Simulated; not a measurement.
# Se on W(110): change of the work function, part 2 of 3

Aim: the work function of W(110) at several coverages of Se (hollow site), and the dipole that each adsorbate carries.

Plane-wave DFT, PBE, built-in PAW.

So far, work function, upper face (eV): step 2 (the clean slab) 4.84.

## (3) The covered slab, k-mesh 6×6×1, coverage 0.25 ML

System of this step: W16Se (Se/W(110)). The cell holds 17 atoms: 16 W and 1 Se. Its edges and angles: a = 5.473 Å, b = 5.473 Å, c = 27.174 Å, α = 90.0°, β = 90.0°, γ = 70.5°. Vacuum lies along c.

The clean slab as it ended is repeated in the plane and the adsorbate is set on one face; the cell's size fixes the coverage, and the k-mesh shrinks with it to keep the sampling density about even. Adsorbate and upper layers relax, since the dipole depends on the height.

The input, input.yaml:

```yaml
crystal:
  lattice:
    - [4.468914857, -3.16, 0.0]
    - [4.468914857, 3.16, 0.0]
    - [0.0, 0.0, 27.1744474891]
  atoms:
    - { symbol: W, position: [0.0, 0.0, 0.3311934862] }
    - { symbol: W, position: [0.25, 0.25, 0.4134199024] }
    - { symbol: W, position: [0.0, 0.0, 0.4970401959] }
    - { symbol: W, position: [0.25, 0.25, 0.5777104243] }
    - { symbol: W, position: [0.0, 0.5, 0.3311934862] }
    - { symbol: W, position: [0.25, 0.75, 0.4134199024] }
    - { symbol: W, position: [0.0, 0.5, 0.4970401959] }
    - { symbol: W, position: [0.25, 0.75, 0.5777104243] }
    - { symbol: W, position: [0.5, 0.0, 0.3311934862] }
    - { symbol: W, position: [0.75, 0.25, 0.4134199024] }
    - { symbol: W, position: [0.5, 0.0, 0.4970401959] }
    - { symbol: W, position: [0.75, 0.25, 0.5777104243] }
    - { symbol: W, position: [0.5, 0.5, 0.3311934862] }
    - { symbol: W, position: [0.75, 0.75, 0.4134199024] }
    - { symbol: W, position: [0.5, 0.5, 0.4970401959] }
    - { symbol: W, position: [0.75, 0.75, 0.5777104243] }
    - { symbol: Se, position: [0.42, 0.42, 0.6688065138] }
kpoints:
  mp_grid: { grid: [6, 6, 1] }
hamiltonian:
  xc: pbe
scf:
  occupations: { method: fermi_dirac, width: 0.1 }
  convergence: { dr2_threshold: 1.0e-08 }
efield:
  axis: 3
  dipole_correction: true
  ramp_position: 0.97
  ramp_width: 0.06
relax:
  f_tol: 0.02
  max_steps: 60
  constraints: [{ sites: [0, 1, 4, 5, 8, 9, 12, 13] }]
output:
  dos: { projected: true, e_range: [-8, 4] }
  write_potential: true
  write_density: true
  volumetric_format: npy
  elf: true
```

On the command line:

```sh
$ dft run input.yaml --threads 4 --pin off --max-ram 6144MiB --backend cpu --events-out ev --progress --plain --runs-dir out
```

Numbers of over 12 decimals in the logs are rounded to 6 here.

Output:

```text
[...]
Crystal: 17 atoms, lattice volume = 767.503 Å³
Basis set: ecut = 420 eV, 14987 PW (Γ), exchange–correlation on 80×80×384 points (8 copies of the dense FFT grid, shifted against one another)
Bands: 144, of which v1, the nominal top of the filled ones, is band 120 counted from 1 (119 counted from 0)
Symmetry: 2 space group operations
[...]
k-points: 13 of 36 (time reversal used)
[...]
SCF iter   1: F=—  HF=-171616.907563 eV  |F-HF|=—  |Δ(HF+E_count)|=         —  Δρ=8.86e-3  dr2=6.87e0  ethr=1.77e-3  p=-0.009 e·Å  D=-2.01e-3 V/Å  ΔV_dip=0.05 eV  dr2_dipole=1.64e-2  V_vac-E_F(+/−)=5.09/5.03 eV  ⟨swp⟩=9.4  Hψ=9102  notcnv=0
[...]
SCF iter  10: F=-171616.583021 eV  HF=-171616.583021 eV  |F-HF|=1.41e-8  |Δ(HF+E_count)|=   2.65e-8  Δρ=4.68e-7  dr2=2.71e-9  ethr=4.17e-12  p=-0.064 e·Å  D=-1.52e-2 V/Å  ΔV_dip=0.41 eV  dr2_dipole=8.88e-14  V_vac-E_F(+/−)=5.31/4.90 eV  ⟨swp⟩=12.8  Hψ=14433  notcnv=0
SCF 1 converged in 10 iterations: F = -171616.583021 eV  dr2 = 2.71e-9
[...]
relax step   1: F+E_penalty+E_count = -171616.58302057 eV  Δ(F+E_penalty+E_count) = +0.000e0 eV  max|allowed force component| = 3.378e0 eV/Å  Δτ_max = 0.0000 Å  (10 SCF iters, accepted)
[...]
SCF iter  10: F=-171617.344180 eV  HF=-171617.344180 eV  |F-HF|=3.90e-9  |Δ(HF+E_count)|=   1.27e-8  Δρ=3.38e-7  dr2=1.99e-9  ethr=4.17e-12  p=-0.014 e·Å  D=-3.37e-3 V/Å  ΔV_dip=0.09 eV  dr2_dipole=3.94e-11  V_vac-E_F(+/−)=4.99/4.90 eV  ⟨swp⟩=12.7  Hψ=14368  notcnv=0
SCF 2 converged in 10 iterations: F = -171617.344180 eV  dr2 = 1.99e-9
relax step   2: F+E_penalty+E_count = -171617.34417956 eV  Δ(F+E_penalty+E_count) = -7.612e-1 eV  max|allowed force component| = 2.498e0 eV/Å  Δτ_max = 0.1949 Å  (10 SCF iters, accepted)
SCF iter   1: F=—  HF=-171617.758932 eV  |F-HF|=—  |Δ(HF+E_count)|=         —  Δρ=3.13e-3  dr2=1.55e-1  ethr=1.30e-3  p=-0.014 e·Å  D=-3.37e-3 V/Å  ΔV_dip=0.09 eV  dr2_dipole=1.34e-2  V_vac-E_F(+/−)=4.99/4.90 eV  ⟨swp⟩=4.6  Hψ=3669  notcnv=0
[...]
SCF iter   9: F=-171617.728428 eV  HF=-171617.728427 eV  |F-HF|=2.47e-8  |Δ(HF+E_count)|=   2.21e-9  Δρ=6.32e-7  dr2=6.84e-9  ethr=4.17e-12  p=0.022 e·Å  D=5.10e-3 V/Å  ΔV_dip=-0.14 eV  dr2_dipole=2.10e-10  V_vac-E_F(+/−)=4.77/4.91 eV  ⟨swp⟩=10.4  Hψ=15795  notcnv=0
SCF 3 converged in 9 iterations: F = -171617.728428 eV  dr2 = 6.84e-9
relax step   3: F+E_penalty+E_count = -171617.72842750 eV  Δ(F+E_penalty+E_count) = -3.842e-1 eV  max|allowed force component| = 8.199e-1 eV/Å  Δτ_max = 0.1950 Å  (9 SCF iters, accepted)
[...]
relax step   4: F+E_penalty+E_count = -171617.86551386 eV  Δ(F+E_penalty+E_count) = -1.371e-1 eV  max|allowed force component| = 4.327e-1 eV/Å  Δτ_max = 0.1948 Å  (10 SCF iters, accepted)
[...]
relax step   5: F+E_penalty+E_count = -171617.92537252 eV  Δ(F+E_penalty+E_count) = -5.986e-2 eV  max|allowed force component| = 2.178e-1 eV/Å  Δτ_max = 0.2000 Å  (10 SCF iters, accepted)
[...]
relax step   6: F+E_penalty+E_count = -171617.95526487 eV  Δ(F+E_penalty+E_count) = -2.989e-2 eV  max|allowed force component| = 8.257e-2 eV/Å  Δτ_max = 0.2000 Å  (9 SCF iters, accepted)
[...]
relax step   7: F+E_penalty+E_count = -171617.96084709 eV  Δ(F+E_penalty+E_count) = -5.582e-3 eV  max|allowed force component| = 8.140e-2 eV/Å  Δτ_max = 0.1143 Å  (9 SCF iters, accepted)
SCF iter   1: F=—  HF=-171617.961100 eV  |F-HF|=—  |Δ(HF+E_count)|=         —  Δρ=3.90e-4  dr2=1.51e-3  ethr=4.32e-6  p=0.060 e·Å  D=1.41e-2 V/Å  ΔV_dip=-0.38 eV  dr2_dipole=1.16e-4  V_vac-E_F(+/−)=4.53/4.91 eV  ⟨swp⟩=3.2  Hψ=3695  notcnv=0
[...]
SCF iter   7: F=-171617.961676 eV  HF=-171617.961676 eV  |F-HF|=1.57e-8  |Δ(HF+E_count)|=   5.29e-8  Δρ=6.43e-7  dr2=4.28e-9  ethr=4.17e-12  p=0.060 e·Å  D=1.41e-2 V/Å  ΔV_dip=-0.38 eV  dr2_dipole=2.48e-11  V_vac-E_F(+/−)=4.53/4.91 eV  ⟨swp⟩=12.7  Hψ=14609  notcnv=0
SCF 8 converged in 7 iterations: F = -171617.961676 eV  dr2 = 4.28e-9
relax step   8: F+E_penalty+E_count = -171617.96167578 eV  Δ(F+E_penalty+E_count) = -8.287e-4 eV  max|allowed force component| = 1.031e-2 eV/Å  Δτ_max = 0.0166 Å  (7 SCF iters, accepted)
NSCF: frozen V_eff on 13 k-points
[...]
SCF converged after 7 iterations
Free energy (F): -171617.961676 eV
[...]
Internal energy: -171617.616643 eV  (E = F + TS)
E sigma→0 (E₀):  -171617.789159 eV
Entropy (-TS):   -0.345033 eV (-20.296 meV/atom)
Fermi energy:    4.813654 eV
Dipole field:    D = 0.014130 V/Å  (p = 0.059932 e·Å, saw-weighted, corrected)
Work function:   Φ+ = 4.5255 eV   Φ− = 4.9094 eV
[...]
--- Forces (eV/Å), atoms counted from 1 ---
  atom   1  W      0.00015358    -0.00000000     0.30633164
  atom   2  W      0.08212579    -0.00000000    -0.46885977
  atom   3  W     -0.00054286     0.00000000    -0.00243165
  atom   4  W      0.00159632     0.00000000     0.00224415
  atom   5  W     -0.00012528    -0.00000664     0.47187886
  atom   6  W     -0.00000206    -0.02484417    -0.26297958
  atom   7  W      0.00024637     0.00065626     0.00148553
  atom   8  W     -0.00101030     0.00047153    -0.00032609
  atom   9  W     -0.00012528     0.00000664     0.47187886
  atom  10  W     -0.00000206     0.02484417    -0.26297958
  atom  11  W      0.00024637    -0.00065626     0.00148553
  atom  12  W     -0.00101030    -0.00047153    -0.00032609
  atom  13  W      0.00002528     0.00000000     0.21353153
  atom  14  W     -0.08125478     0.00000000    -0.46901794
  atom  15  W     -0.00108573     0.00000000     0.00244410
  atom  16  W     -0.00034384    -0.00000000     0.00594823
  atom  17  Se     0.00111206    -0.00000000    -0.01030965
  max |Σ_I F_I| component: 3.31e-6 eV/Å
--- Band table (eV; the first three rows and the last of 13) ---
  k-point 0: bands = [... 116 lower, 5.3051, 5.3766, 5.4757, 5.5673, 5.6537, 5.7724, 5.7966, 6.0213, ... 20 higher]
  k-point 1: bands = [... 116 lower, 4.8658, 4.9055, 5.0136, 5.0663, 5.5076, 5.8045, 5.8968, 6.0314, ... 20 higher]
  k-point 2: bands = [... 116 lower, 3.9662, 4.3194, 4.5648, 4.8863, 5.0267, 5.1571, 5.4459, 5.6676, ... 20 higher]
  k-point 12: bands = [... 116 lower, 3.9664, 4.0136, 4.1115, 4.2280, 4.2776, 4.2991, 4.3609, 4.7563, ... 20 higher]
--- Relaxed structure (8 steps of the walk, 8 accepted, 0 SCFs on fresh bases) ---
  F+E_penalty+E_count = -171617.96167578 eV   max|allowed force component| = 1.031e-2 eV/Å
  atoms:
    - { symbol: W, position: [0.0, 0.0, 0.331193] }
    - { symbol: W, position: [0.25, 0.25, 0.4134199024] }
    - { symbol: W, position: [1.2455403067640495e-5, 1.2455403067640491e-5, 0.495125] }
    - { symbol: W, position: [0.250441, 0.250441, 0.578984] }
    - { symbol: W, position: [-5.551115123125783e-17, 0.5, 0.331193] }
    - { symbol: W, position: [0.250000, 0.75, 0.4134199024] }
    - { symbol: W, position: [1.521264711187853e-5, 0.500001, 0.497807] }
    - { symbol: W, position: [0.236507, 0.763544, 0.577762] }
    - { symbol: W, position: [0.5, -5.551115123125783e-17, 0.331193] }
    - { symbol: W, position: [0.75, 0.250000, 0.4134199024] }
    - { symbol: W, position: [0.500001, 1.521264711187853e-5, 0.497807] }
    - { symbol: W, position: [0.763544, 0.236507, 0.577762] }
    - { symbol: W, position: [0.5, 0.5, 0.331193] }
    - { symbol: W, position: [0.75, 0.75, 0.4134199024] }
    - { symbol: W, position: [0.500009, 0.500009, 0.496884] }
    - { symbol: W, position: [0.749574, 0.749574, 0.578966] }
    - { symbol: Se, position: [0.499752, 0.499752, 0.647798] }
```

The job ended after 5.3 min (4 threads of Arm Neoverse V2, shared host; peak memory 3.1 GiB; 20 min of CPU time).

Step by step:

```csv
step,energy less that of the first step (eV),largest force component (eV/Å)
1,0.0000,3.3780
2,-0.7612,2.4978
3,-1.1454,0.8199
4,-1.2825,0.4328
5,-1.3424,0.2178
6,-1.3722,0.0826
7,-1.3778,0.0814
8,-1.3787,0.0103
```

Forces are held to the 2 operations that the run works with; a distortion that breaks them can't arise in this run.

The atoms that moved most (Å):

```csv
atom,dx,dy,dz,length
Se17,0.713,0.000,-0.571,0.913
W8,0.000,0.085,0.001,0.085
W12,0.000,-0.085,0.001,0.085
W3,0.000,0.000,-0.052,0.052
W4,0.004,0.000,0.035,0.035
W16,-0.004,0.000,0.034,0.034
W7,0.000,0.000,0.021,0.021
W11,0.000,0.000,0.021,0.021
```

The relaxed structure:

```
W Se
1.0
     4.46891   -3.16000    0.00000
     4.46891    3.16000    0.00000
     0.00000    0.00000   27.17445
W Se
16 1
Direct
  0.00000 0.00000 0.33119
  0.25000 0.25000 0.41342
  0.00001 0.00001 0.49513
  0.25044 0.25044 0.57898
  0.00000 0.50000 0.33119
  0.25000 0.75000 0.41342
  0.00002 0.50000 0.49781
  0.23651 0.76354 0.57776
  0.50000 0.00000 0.33119
  0.75000 0.25000 0.41342
  0.50000 0.00002 0.49781
  0.76354 0.23651 0.57776
  0.50000 0.50000 0.33119
  0.75000 0.75000 0.41342
  0.50001 0.50001 0.49688
  0.74957 0.74957 0.57897
  0.49975 0.49975 0.64780
```

Numbers from this step:

| Item | Value |
| --- | --- |
| energy at zero smearing | -171617.7892 eV |
| work function, upper face | 4.525 eV |
| work function, lower face | 4.909 eV |
| dipole along the normal | 0.05993 e·Å |
| step between the vacuum levels | -0.3840 eV |

Running mean over 2.234 Å of the planar mean; the ramp of the sawtooth is left out. Table of electron's electrostatic potential energy less the Fermi level by z:

z (Å), electron's electrostatic potential energy less the Fermi level (eV) and a bar from the least value:
```
      3.5        4.9 ##############################
      4.0        4.9 ##############################
      4.5        4.9 ##############################
      5.0        4.9 ##############################
      5.5        4.9 ##############################
      6.0        4.8 ##############################
      6.5        4.4 #############################
      7.0        3.3 ###########################
      7.5       -0.1 ######################
      8.0       -5.8 ############
      8.5      -10.5 ####
      9.0      -12.2 #
      9.5      -12.5 #
     10.0      -12.6 #
     10.5      -12.7 
     11.0      -12.7 
     11.5      -12.7 
     12.0      -12.5 #
     12.5      -12.4 #
     13.0      -12.6 #
     13.5      -12.7 
     14.0      -12.8 
     14.5      -12.9 
     15.0      -12.8 
     15.5      -12.7 
     16.0      -12.2 #
     16.5       -9.4 ######
     17.0       -4.4 ##############
     17.5       -0.2 #####################
     18.0        1.8 #########################
     18.5        2.9 ###########################
     19.0        3.7 ############################
     19.5        4.3 #############################
     20.0        4.5 #############################
     20.5        4.5 #############################
     21.0        4.5 #############################
     21.5        4.5 #############################
     22.0        4.5 #############################
     22.5        4.5 #############################
     23.0        4.5 #############################
     23.5        4.5 #############################
     24.0        4.5 #############################
```

The density of states has structure finer than the step of the table below, so its rows give means over 0.5 eV, whole bins alone (the curve runs from -8 to 1.95 eV). Peaks (eV: height): -3.49: 27.1, -3.07: 30.3, -2.92: 27.9, -2.83: 28.5, -2.62: 33.3, -2.02: 30.9, -1.53: 27.1.

Density of states against energy, zero at the Fermi level; means over each step:

```csv
energy (eV),density of states (states/eV a cell)
-7.5,1.76
-7.0,2.36
-6.5,2.95
-6.0,8.28
-5.5,10.4
-5.0,14.3
-4.5,16.7
-4.0,11.3
-3.5,16.2
-3.0,23.4
-2.5,21.2
-2.0,21.0
-1.5,19.5
-1.0,12.5
-0.5,10.8
0.0,10.5
0.5,12.9
1.0,17.3
1.5,19.7
```

Projected DOS per atom over height of the atomic layer and energy from the Fermi level. Layers: W4 W4 W4 W4 Se from below.

Ten even steps from '0' (0.01 states/eV) to '9' (1.68 states/eV), each cell a mean:
```
56671
66661
64561
53341
52240
52240
72251
94471
96673
76773
78873
59957
23459
44345
57646
25546
14433
13322
01110
00000
00000
00000
```
Columns: height of the atomic layer (Å) from 9 to 17.6 (not evenly spaced); rows upwards: energy from the Fermi level (eV) from -7.96 to 1.95.

ELF in the ca plane at fractional y = 0.500, with atoms of W and Se within 0.2 Å of it. It is the smooth field of the valence electrons, not physical close to the nuclei.

Values, 8 rows by 16 columns, each cell a mean:
```
0.58 0.39 0.37 0.38 0.48 0.50 0.36 0.39 0.30 0.06 0.01 0.00 0.00 0.00 0.00 0.00
0.37 0.39 0.37 0.43 0.35 0.34 0.40 0.38 0.36 0.35 0.17 0.02 0.00 0.00 0.00 0.00
0.43 0.36 0.36 0.41 0.35 0.35 0.40 0.34 0.64 0.76 0.59 0.11 0.00 0.00 0.00 0.00
0.48 0.42 0.39 0.38 0.49 0.49 0.37 0.36 0.55 0.60 0.77 0.21 0.01 0.00 0.00 0.00
0.58 0.39 0.37 0.38 0.48 0.49 0.37 0.34 0.61 0.68 0.74 0.19 0.01 0.00 0.00 0.00
0.37 0.39 0.37 0.43 0.35 0.34 0.41 0.35 0.58 0.71 0.48 0.08 0.00 0.00 0.00 0.00
0.43 0.36 0.36 0.41 0.35 0.36 0.38 0.37 0.31 0.21 0.09 0.01 0.00 0.00 0.00 0.00
0.48 0.42 0.39 0.38 0.49 0.49 0.36 0.40 0.32 0.05 0.00 0.00 0.00 0.00 0.00 0.00
```
Columns run along c (16.0 Å, from fractional 0.32 to 0.91 of the cell), rows up along a (5.5 Å). Atoms in or near the plane, at fractional coordinates: W at (0.33, 0.00), W at (0.50, 0.00), W at (0.33, 0.50), W at (0.50, 0.50), Se at (0.65, 0.50).

Valence density in the ca plane at fractional y = 0.500, with atoms of W and Se within 0.2 Å of it. It is the smooth field of the valence electrons, not physical close to the nuclei.

Values in e/Å³, 8 rows by 16 columns, each cell a mean:
```
 4  1  0  0  3  3  0  0  0  0  0  0  0  0  0  0
 1  0  0  0  0  1  0  0  0  0  0  0  0  0  0  0
 1  0  0  0  1  1  0  0  1  1  0  0  0  0  0  0
 5  1  0  0  3  3  0  0  5 11  0  0  0  0  0  0
 4  1  0  0  3  3  0  0  3  6  0  0  0  0  0  0
 1  0  0  0  0  1  0  0  0  0  0  0  0  0  0  0
 1  0  0  0  1  1  0  0  0  0  0  0  0  0  0  0
 5  1  0  0  3  3  0  0  0  0  0  0  0  0  0  0
```
Columns run along c (16.0 Å, from fractional 0.32 to 0.91 of the cell), rows up along a (5.5 Å). Atoms in or near the plane, at fractional coordinates: W at (0.33, 0.00), W at (0.50, 0.00), W at (0.33, 0.50), W at (0.50, 0.50), Se at (0.65, 0.50).

Electrostatic potential energy in the ca plane at fractional y = 0.500, with atoms of W and Se within 0.2 Å of it. With pseudopotentials it is smooth inside the atoms' cores, unlike the true potential.

Values in eV, 8 rows by 16 columns, each cell a mean:
```
-49 -10   4   3 -33 -37   3   4   8   9   9   9   9   9   9   9
 -6   3   2   4  -2  -3   4   2   7   8   9   9   9   9   9   9
-16   1   2   4  -9 -10   4   3  -2  -4   8   9   9   9   9   9
-56 -14   4   3 -41 -42   3   4 -10  -9   5   9   9   9   9   9
-49 -10   4   3 -34 -36   3   4  -9 -10   6   9   9   9   9   9
 -6   3   2   4  -2  -3   4   2   2   1   8   9   9   9   9   9
-16   1   2   4  -9 -11   4   3   7   9   9   9   9   9   9   9
-56 -14   4   3 -39 -44   2   5   8   9   9   9   9   9   9   9
```
Columns run along c (16.0 Å, from fractional 0.32 to 0.91 of the cell; values clipped at the 3rd and 97th percentile), rows up along a (5.5 Å). Atoms in or near the plane, at fractional coordinates: W at (0.33, 0.00), W at (0.50, 0.00), W at (0.33, 0.50), W at (0.50, 0.50), Se at (0.65, 0.50).

The relaxation took 8 steps and lowered the energy by 1.4 eV; the largest force on the free atoms ends at 0.010 eV/Å.

By hand: a sheet of dipoles makes a step −p/(ε₀A) in the electron's potential. With e/ε₀ = 180.95 V·Å, p = 0.05993 e·Å and A = 28.24 Å², that is −180.95 × (0.05993) / 28.24 = -0.384 eV, and the two vacuum levels of the run differ by -0.384 eV.

The covered face has 4.53 eV, -0.32 eV against the clean one; the bare back face has moved by +0.01 eV, a measure of how thin the slab is.

[end of part 2 of 3]

[Logs are printed without paths, hosts, clocks, repeated set-up lines and the standing remarks that a program may print on its own settings, such as how far it seeks lower states.]

[Hosts, paths, dates, database ids (printed as entryN), source tags and the programs' standing remarks are cut or masked in the printed files.]

[Maps of the electrostatic potential energy from the program leave out the sawtooth potential of an applied field or a dipole correction, so their vacuum need not be flat; planar profiles and work functions include it.]

[The density of states shown here was stored with 400 of the rows of the run's finer table, so its peaks can read low, often by over a quarter, or be missed, and its means over a window can be off by a tenth or more.]
